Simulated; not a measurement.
# 3-layer 2H-TaSTe (2H stacking) in a perpendicular field, part 2 of 4

Aim: how the 3-layer 2H-TaSTe (2H stacking) screens a field along its normal, and what the field does to its bands. A positive field points along +c.

Plane-wave DFT, PBE-D3(BJ), built-in PAW (the session's first sound run).

So far. Step 2 (Relaxation): The lattice constant a goes from 3.657 to 3.472 Å.

**3. Single point, field 0**

A sawtooth potential applies the field, turning back in the middle of the vacuum. With the dipole correction the typed value is the field outside the slab. The induced dipole is small, so the SCF threshold is tight.

The cell differs from the one that the last finished run ended in (c 64.845 → 34.283 Å).

Input file input.yaml:

```yaml
crystal:
  lattice:
    - [3.4720682264, 0.0, 0.0]
    - [-1.7360341132, 3.0068992877, 0.0]
    - [0.0, 0.0, 34.2828218316]
  atoms:
    - { symbol: Te, position: [0.3333333333, 0.6666666667, 0.2625221472] }
    - { symbol: Ta, position: [0.0, 0.0, 0.3194410041] }
    - { symbol: S, position: [0.3333333333, 0.6666666667, 0.3613186907] }
    - { symbol: Te, position: [0.0, 0.0, 0.4505160003] }
    - { symbol: Ta, position: [0.3333333333, 0.6666666667, 0.507471727], spin: 0.01 }
    - { symbol: S, position: [0.0, 0.0, 0.5493772677] }
    - { symbol: Te, position: [0.3333333333, 0.6666666667, 0.6385186991], spin: 0.02 }
    - { symbol: Ta, position: [0.0, 0.0, 0.6957447065], spin: 0.13 }
    - { symbol: S, position: [0.3333333333, 0.6666666667, 0.7374778528], spin: 0.03 }
magnetization:
  spin_polarized: true
kpoints:
  mp_grid: { grid: [18, 18, 1] }
  band_path:
    path: [[0, 0, 0], [0.5, 0, 0], [0.33333333, 0.33333333, 0], [0, 0, 0]]
    npoints: 16
hamiltonian:
  xc: pbe
  dispersion: d3bj
scf:
  occupations: { method: fermi_dirac, width: 0.05 }
  convergence: { dr2_threshold: 1.0e-10 }
efield:
  axis: 3
  dipole_correction: true
  ramp_position: 0.97
  ramp_width: 0.06
  amplitude: 0
output:
  dos: { projected: true, e_range: [-6, 5] }
  bader: true
  write_potential: true
  write_density: true
  volumetric_format: npy
  elf: true
```

Launch:

```bash
$ dft run input.yaml --threads 4 --pin off --max-ram 12288MiB --backend cpu --events-out ev --progress --plain --runs-dir out
```

Numbers of over 12 decimals in the logs are rounded to 6 here.

Log:

```text
[...]
Crystal: 9 atoms, lattice volume = 357.918 Å³
Basis set: ecut = 420 eV, 6949 PW (Γ)
Bands: 64, of which v1, the nominal top of the filled ones, is band 53 counted from 1 (52 counted from 0)
Symmetry: 6 space group operations
k-points: 37 of 324 (time reversal used)
[...]
Starting moments: Σ|m| = 0.19 μB on 4 of 9 sites
[...]
SCF iter   1: F=—  HF=-53452.940652 eV  |F-HF|=—  |Δ(HF+E_count)|=         —  Δρ=1.37e-2 (↑1.37e-2 ↓1.34e-2)  dr2=1.20e1  dr2_m=1.52e-3  M=0.052 μB ∫|m|=0.058 μB  β_m=0.41  ethr=3.10e-3  p=-0.000 e·Å  D=-1.71e-6 V/Å  ΔV_dip=0.00 eV  dr2_dipole=4.33e0  V_vac-E_F(+/−)=6.12/6.12 eV  ⟨swp⟩=8.1  Hψ=20512  notcnv=0  defer=31
[...]
efield: sawtooth ramp at fractional position 0.9700 (set: `efield.ramp_position`, or a place that a band, a saddle search or an elastic batch's reference lends), width 0.0600; the density the first Hamiltonian is built on has a dipole p = -0.000 e·Å; the dipole correction subtracts the counter field D = -1.71e-6 V/Å, which shifts the + side's vacuum level by +0.00 eV against the − side's; the planar-averaged density in the ramp window peaks in size at 4.9e-6 e/Å³
[...]
SCF iter   2: F=—  HF=-53452.536068 eV  |F-HF|=—  |Δ(HF+E_count)|=   4.05e-1  Δρ=9.40e-3 (↑9.40e-3 ↓9.24e-3)  dr2=5.53e0  dr2_m=6.03e-4  M=0.048 μB ∫|m|=0.054 μB  β_m=0.51  ethr=3.10e-3  p=-0.023 e·Å  D=-1.15e-2 V/Å  ΔV_dip=0.39 eV  dr2_dipole=2.41e0  V_vac-E_F(+/−)=5.78/5.39 eV  ⟨swp⟩=2.3  Hψ=6829  notcnv=0  defer=182
density mixer auto → msr1: a metal under ldos (density of states about μ 1.03 of a free-electron gas's, 78 screened modes)
SCF iter   3: F=—  HF=-53452.518835 eV  |F-HF|=—  |Δ(HF+E_count)|=   1.72e-2  Δρ=2.88e-3 (↑2.88e-3 ↓2.88e-3)  dr2=2.98e-1  dr2_m=5.20e-6  M=0.040 μB ∫|m|=0.042 μB  β_m=0.62  ethr=3.10e-3  p=-0.034 e·Å  D=-1.73e-2 V/Å  ΔV_dip=0.59 eV  dr2_dipole=3.84e-3  V_vac-E_F(+/−)=5.31/4.71 eV  ⟨swp⟩=2.2  Hψ=6998  notcnv=0  defer=182
[...]
SCF iter  56: F=-53452.524286 eV  HF=-53452.524286 eV  |F-HF|=2.82e-8  |Δ(HF+E_count)|=   3.33e-7  Δρ=1.95e-6 (↑1.95e-6 ↓1.91e-6)  dr2=2.28e-8  dr2_m=1.13e-8  M=0.248 μB ∫|m|=0.534 μB  ethr=1.00e-12  p=-0.036 e·Å  D=-1.80e-2 V/Å  ΔV_dip=0.62 eV  dr2_dipole=1.50e-8  V_vac-E_F(+/−)=5.40/4.79 eV  ⟨swp⟩=10.6  Hψ=26487  notcnv=0
[...]
iteration 56: the SCF's residuals had fallen too slowly under its mixing. It goes on by minimising its free energy, and can end on another state than longer mixing would; under `scf.algorithm: density_mixing` no SCF does so, but by `scf.convergence.dm_fallback`
SCF iter  57: F=—  HF=-53452.524286 eV  |F-HF|=—  |Δ(HF+E_count)|=   8.99e-8  Δρ=9.39e-7 (↑9.39e-7 ↓9.14e-7)  dr2=1.16e-8  dr2_m=2.30e-9  M=0.249 μB ∫|m|=0.536 μB  ethr=1.00e-12  p=-0.036 e·Å  D=-1.80e-2 V/Å  ΔV_dip=0.62 eV  dr2_dipole=7.26e-9  V_vac-E_F(+/−)=5.40/4.79 eV  ⟨swp⟩=1.0  Hψ=25480  notcnv=0
[...]
SCF iter  80: F=-53452.524287 eV  HF=-53452.524287 eV  |F-HF|=2.91e-11  |Δ(HF+E_count)|=  3.64e-11  Δρ=6.06e-9 (↑6.06e-9 ↓5.06e-9)  dr2=2.10e-11  dr2_m=3.22e-14  M=0.254 μB ∫|m|=0.551 μB  ethr=1.00e-12  p=-0.036 e·Å  D=-1.80e-2 V/Å  ΔV_dip=0.62 eV  dr2_dipole=1.56e-11  V_vac-E_F(+/−)=5.40/4.79 eV  ⟨swp⟩=1.1  Hψ=9882  notcnv=0
SCF 1 converged in 80 iterations: F = -53452.524287 eV  dr2 = 2.10e-11
[...]
at 17 of the mixer's solves, the last at iteration 48, it left a direction of its history that read negative out of its fit and stepped the other way along it
[...]
NSCF: frozen V_eff on 49 k-points
efield: sawtooth ramp at fractional position 0.9700 (kept from the solve that this one continues, or follows in the run), width 0.0600; the density the first Hamiltonian is built on has a dipole p = -0.036 e·Å; the dipole correction subtracts the counter field D = -1.80e-2 V/Å, which shifts the + side's vacuum level by +0.62 eV against the − side's; the planar-averaged density in the ramp window peaks in size at 4.8e-6 e/Å³
SCF converged after 80 iterations
Stability not told: the SCF's own minimisation came to no verdict on its close, and a probe of this close gave no reading; the lowest value that the minimisation read is 2.0e-2 (residual 1.5e-3): no lower mode is shown, and none is ruled out
Magnetization: 0.2545 μB (52.6272 up, 52.3728 down)
Absolute magnetization: 0.5511 μB (∫|ρ↑−ρ↓|, with the PAW one-centre terms)
[...]
Per-site moments (μB) at R_I (Å): [(0.00412116, 1.153979), (0.031597, 1.017096), (0.00566102, 1.017096), (-0.00708712, 1.154343), (-0.056747, 1.017325), (-0.010015, 1.017325), (0.016244, 1.157013), (0.122240, 1.015907), (0.024246, 1.015907)]
Free energy (F): -53452.524287 eV
[...]
Internal energy: -53452.444040 eV  (E = F + TS)
E sigma→0 (E₀):  -53452.484164 eV
Entropy (-TS):   -0.080246 eV (-8.916 meV/atom)
Fermi energy:    4.204499 eV
Dipole field:    D = -0.017957 V/Å  (p = -0.035519 e·Å, saw-weighted, corrected)
Work function:   Φ+ = 5.4038 eV   Φ− = 4.7882 eV
Levels:          The Fermi level and band energies are counted from a zero that moves with the ramp; work functions are not
[...]
--- Band table (eV; the first three rows and the last of 74) ---
  k-point 0 ↑: bands = [... 49 lower, 3.9300, 3.9300, 4.9455, 5.2384, 5.4681, 7.2229, 7.2229, 7.2550, ... 7 higher]
  k-point 1 ↑: bands = [... 49 lower, 3.8172, 3.8858, 4.9172, 5.1636, 5.3548, 7.2214, 7.2236, 7.2547, ... 7 higher]
  k-point 2 ↑: bands = [... 49 lower, 3.7101, 3.7795, 4.8070, 4.9434, 5.0505, 6.9976, 7.0289, 7.1320, ... 7 higher]
  k-point 36 ↓: bands = [... 49 lower, 2.5437, 2.6015, 4.4499, 4.5728, 4.6376, 6.0719, 6.1277, 6.1992, ... 7 higher]
--- Bader charges: 9 sites ---
  site symbol  charge [e]  shift [e]    m [muB]
     0     Te     -0.5296     0.0009     0.0106
     1     Ta      1.4504     0.0036     0.0541
     2      S     -0.9708     0.0027     0.0156
     3     Te     -0.4770     0.0008    -0.0184
     4     Ta      1.4469     0.0035    -0.0971
     5      S     -0.9710     0.0027    -0.0277
     6     Te     -0.4755     0.0008     0.0415
     7     Ta      1.4615     0.0035     0.2103
     8      S     -0.9348     0.0027     0.0656
  estimated error of the sums over rays = 7.4e-4 e
```

The job ended after 24 min (4 threads of Arm Neoverse V2, shared host; peak memory 3.6 GiB).

This step gave:

- energy at zero smearing: -53452.4842 eV
- total moment: 0.2545 μB
- work function, upper face: 5.404 eV
- work function, lower face: 4.788 eV
- dipole along the normal: -0.03552 e·Å
- step between the vacuum levels: 0.6156 eV

Running mean over a fixed 2.7 Å (it still follows the layers) of the planar mean; the ramp of the sawtooth is left out. The electron's electrostatic potential energy less the Fermi level by z:

| z (Å) | electron's electrostatic potential energy less the Fermi level (eV) |
| --- | --- |
| 4 | 4.79 |
| 5 | 4.78 |
| 6 | 4.70 |
| 7 | 3.39 |
| 8 | 1.13 |
| 9 | -2.11 |
| 10 | -6.44 |
| 11 | -8.74 |
| 12 | -7.37 |
| 13 | -1.56 |
| 14 | 0.401 |
| 15 | -0.634 |
| 16 | -4.69 |
| 17 | -8.05 |
| 18 | -8.89 |
| 19 | -3.74 |
| 20 | -0.380 |
| 21 | 0.593 |
| 22 | -2.51 |
| 23 | -6.76 |
| 24 | -8.81 |
| 25 | -6.72 |
| 26 | -0.517 |
| 27 | 3.92 |
| 28 | 5.34 |
| 29 | 5.40 |
| 30 | 5.40 |

The density of states has structure finer than the step of the table below, so its rows give means over 0.25 eV, whole bins alone (the curve runs from -6 to 1.99 eV). Peaks (eV: height): total -4.590: 11.8, -4.070: 20.5, -3.130: 16.2, -2.880: 19.4, -1.700: 15.8, -1.560: 13.8, -0.020: 12.8; up -4.070: 10.9, -3.820: 6.86, -3.160: 8.56, -2.880: 11.0, -1.730: 6.88, -1.620: 7.30, 0.010: 6.97; down -4.070: 9.61, -3.790: 6.27, -3.130: 7.72, -2.880: 8.38, -1.700: 11.2, -1.590: 7.01, -0.020: 7.30.

Density of states against energy, zero at the Fermi level; means over each step; values in states/eV a cell:

| energy (eV) | total | up | down |
| --- | --- | --- | --- |
| -5.75 | 2.86 | 1.50 | 1.36 |
| -5.50 | 4.66 | 2.35 | 2.31 |
| -5.25 | 7.27 | 3.70 | 3.57 |
| -5.00 | 5.84 | 2.92 | 2.92 |
| -4.75 | 8.31 | 4.29 | 4.03 |
| -4.50 | 7.41 | 3.72 | 3.69 |
| -4.25 | 3.98 | 1.80 | 2.19 |
| -4.00 | 9.77 | 4.69 | 5.08 |
| -3.75 | 7.63 | 3.91 | 3.72 |
| -3.50 | 6.59 | 3.14 | 3.45 |
| -3.25 | 10.1 | 5.19 | 4.90 |
| -3.00 | 12.6 | 6.33 | 6.23 |
| -2.75 | 5.72 | 2.56 | 3.16 |
| -2.50 | 3.07 | 1.49 | 1.58 |
| -2.25 | 2.30 | 1.16 | 1.14 |
| -2.00 | 3.52 | 1.62 | 1.90 |
| -1.75 | 9.76 | 4.84 | 4.92 |
| -1.50 | 10.7 | 5.30 | 5.37 |
| -1.25 | 5.74 | 2.80 | 2.94 |
| -1.00 | 4.50 | 2.27 | 2.23 |
| -0.75 | 6.19 | 3.12 | 3.07 |
| -0.50 | 4.62 | 2.36 | 2.26 |
| -0.25 | 5.70 | 3.10 | 2.61 |
| 0.00 | 10.5 | 5.17 | 5.36 |
| 0.25 | 4.17 | 1.80 | 2.37 |
| 0.50 | 1.40 | 0.671 | 0.726 |
| 0.75 | 0.956 | 0.435 | 0.521 |
| 1.00 | 0.436 | 0.196 | 0.241 |
| 1.25 | 0.0868 | 0.0452 | 0.0416 |
| 1.50 | 0 | 0 | 0 |
| 1.75 | 0.593 | 0.361 | 0.231 |

Projected DOS per atom over height of the atomic layer and energy from the Fermi level. Layers: Te Ta S Te Ta S Te Ta S from below.

Values in states/eV, 22 rows by 9 columns, each cell a mean:
```
0.11 0.33 0.03 0.12 0.35 0.03 0.09 0.30 0.02
0.00 0.00 0.00 0.00 0.00 0.00 0.00 0.00 0.00
0.00 0.06 0.04 0.01 0.08 0.03 0.01 0.04 0.01
0.01 0.19 0.09 0.01 0.19 0.09 0.01 0.24 0.12
0.07 0.55 0.13 0.08 0.60 0.14 0.08 0.68 0.18
0.44 2.11 0.44 0.47 2.13 0.44 0.47 2.08 0.47
0.31 0.97 0.21 0.42 0.99 0.21 0.39 0.97 0.23
0.84 0.92 0.12 0.82 0.90 0.14 0.83 0.87 0.15
0.68 0.52 0.18 0.91 0.54 0.29 0.83 0.51 0.24
1.34 0.60 0.58 1.77 0.77 0.75 1.90 0.78 0.81
1.90 0.64 0.92 1.19 0.51 0.53 1.08 0.41 0.45
0.52 0.24 0.20 0.40 0.22 0.11 0.52 0.25 0.17
0.57 0.26 0.23 0.55 0.26 0.24 0.49 0.25 0.21
0.62 0.99 1.51 0.63 1.03 1.70 0.61 1.17 2.00
0.71 0.87 1.72 0.65 0.79 1.67 0.62 0.70 1.57
0.60 0.55 1.04 0.63 0.60 1.07 0.63 0.76 1.43
0.74 0.71 1.18 0.62 0.75 1.39 0.67 0.72 1.36
0.66 0.55 0.94 0.49 0.41 0.68 0.48 0.41 0.56
0.87 0.68 1.02 1.00 0.75 1.15 0.91 0.84 1.12
0.42 0.73 1.15 0.45 0.69 1.09 0.61 0.75 1.02
0.41 0.52 0.81 0.46 0.49 0.77 0.50 0.44 0.57
0.22 0.22 0.34 0.28 0.24 0.36 0.24 0.17 0.20
```
Columns: height of the atomic layer (Å) from 9 to 25.3 (not evenly spaced); rows upwards: energy from the Fermi level (eV) from -5.96 to 1.96.

Projected DOS per atom, spin up over height of the atomic layer and energy from the Fermi level. Layers: Te Ta S Te Ta S Te Ta S from below.

Values in states/eV, 22 rows by 9 columns, each cell a mean:
```
0.06 0.19 0.02 0.05 0.14 0.01 0.07 0.24 0.02
0.00 0.00 0.00 0.00 0.00 0.00 0.00 0.00 0.00
0.00 0.03 0.02 0.00 0.05 0.02 0.00 0.01 0.00
0.00 0.09 0.05 0.01 0.10 0.05 0.01 0.09 0.05
0.03 0.24 0.06 0.05 0.37 0.08 0.02 0.20 0.08
0.22 1.06 0.22 0.23 1.06 0.22 0.24 1.05 0.23
0.16 0.50 0.12 0.22 0.49 0.10 0.19 0.54 0.15
0.41 0.46 0.06 0.40 0.41 0.06 0.41 0.49 0.08
0.34 0.27 0.09 0.46 0.26 0.15 0.41 0.27 0.12
0.66 0.30 0.28 0.91 0.39 0.39 0.90 0.39 0.38
0.96 0.32 0.46 0.56 0.24 0.26 0.60 0.24 0.25
0.26 0.12 0.10 0.20 0.11 0.06 0.26 0.13 0.08
0.28 0.13 0.11 0.28 0.13 0.13 0.25 0.12 0.09
0.31 0.49 0.73 0.32 0.53 0.89 0.29 0.55 0.90
0.36 0.44 0.87 0.32 0.38 0.81 0.32 0.39 0.86
0.30 0.27 0.52 0.32 0.30 0.55 0.29 0.37 0.67
0.37 0.36 0.59 0.31 0.38 0.70 0.35 0.38 0.71
0.33 0.27 0.47 0.24 0.20 0.32 0.23 0.21 0.28
0.44 0.34 0.51 0.50 0.37 0.58 0.46 0.41 0.54
0.21 0.36 0.57 0.23 0.35 0.55 0.29 0.38 0.51
0.20 0.26 0.41 0.23 0.24 0.37 0.25 0.24 0.31
0.11 0.12 0.18 0.13 0.11 0.17 0.14 0.10 0.12
```
Columns: height of the atomic layer (Å) from 9 to 25.3 (not evenly spaced); rows upwards: energy from the Fermi level (eV) from -5.96 to 1.96.

Projected DOS per atom, spin down over height of the atomic layer and energy from the Fermi level. Layers: Te Ta S Te Ta S Te Ta S from below.

Ten even steps from '0' (0.00 states/eV) to '9' (1.10 states/eV), each cell a mean:
```
010010000
000000000
000000000
000000010
020020040
292291292
140141130
340340330
320421321
622733933
824522411
210110210
211211211
247247259
337237226
224224336
335236235
324213212
334435435
135234234
123223212
001111000
```
Columns: height of the atomic layer (Å) from 9 to 25.3 (not evenly spaced); rows upwards: energy from the Fermi level (eV) from -5.96 to 1.96.

Deep bands are left out, so band numbers here count from the lowest band kept and differ from the log's. Electronic bands along the path, in eV, zero at the Fermi level; # counts the bands kept:

| point | up #17 | up #19 | up #20 | up #21 | down #17 | down #19 | down #20 | down #21 |
| --- | --- | --- | --- | --- | --- | --- | --- | --- |
| Γ | -0.27 | 0.74 | 1.03 | 1.26 | -0.25 | 0.82 | 1.09 | 1.25 |
| halfway | -0.67 | -0.19 | -0.15 | -0.03 | -0.65 | -0.19 | -0.08 | 0.03 |
| M | -0.59 | -0.51 | -0.49 | -0.37 | -0.58 | -0.48 | -0.42 | -0.31 |
| halfway | -1.67 | -0.02 | 0.05 | 0.20 | -1.66 | 0.01 | 0.15 | 0.23 |
| K | -1.65 | 0.19 | 0.28 | 0.41 | -1.66 | 0.25 | 0.37 | 0.43 |
| halfway | -1.19 | -0.03 | -0.02 | 0.05 | -1.15 | -0.03 | 0.02 | 0.13 |
| Γ | -0.27 | 0.74 | 1.03 | 1.26 | -0.25 | 0.82 | 1.09 | 1.25 |

Site moment by atom:

| atom | site moment (μB) |
| --- | --- |
| Te1 | 0.004 |
| Ta2 | 0.032 |
| S3 | 0.006 |
| Te4 | -0.007 |
| Ta5 | -0.057 |
| S6 | -0.010 |
| Te7 | 0.016 |
| Ta8 | 0.122 |
| S9 | 0.024 |

Spin density in the ca plane at fractional y = 0.667, with atoms of Te and S and Ta within 0.2 Å of it.

Ten even steps from '0' (-1.99 × 1e-2 e/Å³) to '9' (0.77 × 1e-2 e/Å³), each cell a mean:
```
77777777777777777778997777777766666665556777
77777777777777777778997777777766666665566777
77777777777777777778987777777776666664456666
77777777777777777777877777777777666653146666
77777777777777777777777777777777766543144556
77777777777777777777777777877777766302442356
77777777777777777777777777877777766423443456
77777777777777777777777777777777766653045566
77777777777777777778887777777776666654356666
```
Columns run along c (16.0 Å, from fractional 0.11 to 0.57 of the cell), rows up along a (3.5 Å). Atoms in or near the plane, at fractional coordinates: Te at (0.26, 0.33), S at (0.36, 0.33), Ta at (0.51, 0.33).

Valence density in the ca plane at fractional y = 0.667, with atoms of Te and S and Ta within 0.2 Å of it. It is the smooth field of the valence electrons, not physical close to the nuclei.

Ten steps, logarithmic in the rise over the least value, from '0' (0 e/Å³) to '9' (15 e/Å³), each cell a mean:
```
00000000000000000011122222221110001223322112
00000000000000000011111223211100001233322111
00000000000000000112222222222210001222222222
00000000000000001234432222233332100112222344
00000000000000002368753212344443100011124677
00000000000000012479973212343243200001125777
00000000000000012479963212344343100011124677
00000000000000001346643212334432100111223566
00000000000000001123322222223221001122222233
```
Columns run along c (16.0 Å, from fractional 0.06 to 0.52 of the cell), rows up along a (3.5 Å). Atoms in or near the plane, at fractional coordinates: Te at (0.26, 0.33), S at (0.36, 0.33), Ta at (0.51, 0.33).

ELF in the ca plane at fractional y = 0.667, with atoms of Te and S and Ta within 0.2 Å of it. It is the smooth field of the valence electrons, not physical close to the nuclei.

Ten even steps from '0' (0.00) to '9' (0.90), each cell a mean:
```
00000000000123444321211232100476556643246888
00000000000011233211221111001576555653357888
00000000002355556531113565310366656632125787
00000000136886555652137899851135566424432454
00000001368975213553258768983001333257774121
00000002479973011443267304994000121264166110
00000002479974001453268526994001222266475111
00000001257986434653248989972013454336763233
00000000024676656642125788620256666522223676
```
Columns run along c (16.0 Å, from fractional 0.11 to 0.57 of the cell), rows up along a (3.5 Å). Atoms in or near the plane, at fractional coordinates: Te at (0.26, 0.33), S at (0.36, 0.33), Ta at (0.51, 0.33).

The work function of the upper face is 5.40 eV.

**4. Atoms held, field 0.05 V/Å**

Changes to input.yaml since step 3:

```diff
@@ -33,6 +33,4 @@
   ramp_width: 0.06
-  amplitude: 0
+  amplitude: 0.05
 output:
-  dos: { projected: true, e_range: [-6, 5] }
-  bader: true
   write_potential: true
@@ -40,2 +38 @@
   volumetric_format: npy
-  elf: true
```

Log:

```text
[...]
Crystal: 9 atoms, lattice volume = 357.918 Å³
Basis set: ecut = 420 eV, 6949 PW (Γ)
Bands: 64, of which v1, the nominal top of the filled ones, is band 53 counted from 1 (52 counted from 0)
Symmetry: 6 space group operations
k-points: 37 of 324 (time reversal used)
[...]
Starting moments: Σ|m| = 0.19 μB on 4 of 9 sites
[...]
k-point 0 ↑: bands = [... 49 lower, 3.9261, 3.9261, 4.9460, 5.2357, 5.4645, 7.2196, 7.2196, 7.2511, ... 7 higher]
  k-point 1 ↑: bands = [... 49 lower, 3.8132, 3.8818, 4.9174, 5.1609, 5.3512, 7.2182, 7.2212, 7.2507, ... 7 higher]
  k-point 2 ↑: bands = [... 49 lower, 3.7062, 3.7755, 4.8064, 4.9406, 5.0467, 6.9907, 7.0246, 7.1278, ... 7 higher]
  k-point 36 ↓: bands = [... 49 lower, 2.5397, 2.5987, 4.4454, 4.5658, 4.6336, 6.0680, 6.1208, 6.1960, ... 7 higher]
[key lines of the parts left out:]
SCF converged after 60 iterations
Magnetization: 0.2485 μB (52.6243 up, 52.3757 down)
Free energy (F): -53452.523849 eV
Fermi energy:    4.200538 eV
Dipole field:    D = 0.009119 V/Å  (p = 0.018037 e·Å, saw-weighted, corrected)
```

It took 5.1 min on 4 threads; peak memory 2 GiB; 20 min of CPU time.

The dipole is 0.0180 e·Å, 0.0536 e·Å from its value without field.

**5. Atoms held, field -0.05 V/Å**

Changes to input.yaml since step 4:

```diff
@@ -33,3 +33,3 @@
   ramp_width: 0.06
-  amplitude: 0.05
+  amplitude: -0.05
 output:
```

Log:

```text
[...]
Crystal: 9 atoms, lattice volume = 357.918 Å³
Basis set: ecut = 420 eV, 6949 PW (Γ)
Bands: 64, of which v1, the nominal top of the filled ones, is band 53 counted from 1 (52 counted from 0)
Symmetry: 6 space group operations
k-points: 37 of 324 (time reversal used)
[...]
Starting moments: Σ|m| = 0.19 μB on 4 of 9 sites
[...]
k-point 0 ↑: bands = [... 49 lower, 3.9339, 3.9339, 4.9448, 5.2411, 5.4716, 7.2261, 7.2261, 7.2588, ... 7 higher]
  k-point 1 ↑: bands = [... 49 lower, 3.8210, 3.8896, 4.9168, 5.1663, 5.3583, 7.2241, 7.2264, 7.2585, ... 7 higher]
  k-point 2 ↑: bands = [... 49 lower, 3.7140, 3.7834, 4.8074, 4.9461, 5.0541, 7.0039, 7.0332, 7.1361, ... 7 higher]
  k-point 36 ↓: bands = [... 49 lower, 2.5475, 2.6042, 4.4542, 4.5794, 4.6415, 6.0756, 6.1342, 6.2023, ... 7 higher]
[key lines of the parts left out:]
SCF converged after 68 iterations
Magnetization: 0.2598 μB (52.6299 up, 52.3701 down)
Free energy (F): -53452.527402 eV
Fermi energy:    4.208323 eV
Dipole field:    D = -0.045039 V/Å  (p = -0.089086 e·Å, saw-weighted, corrected)
```

Wall time 16 min (4 threads); peak memory 3.6 GiB.

The dipole is -0.0891 e·Å, -0.0536 e·Å from its value without field.

(Part 2 of 4 ends here.)

[Logs are printed without paths, hosts, clocks, repeated set-up lines and the standing remarks that a program may print on its own settings, such as how far it seeks lower states.]

[Hosts, paths, dates, database ids (printed as entryN), source tags and the programs' standing remarks are cut or masked in the printed files.]

[Maps of the electrostatic potential energy from the program leave out the sawtooth potential of an applied field or a dipole correction, so their vacuum need not be flat; planar profiles and work functions include it.]
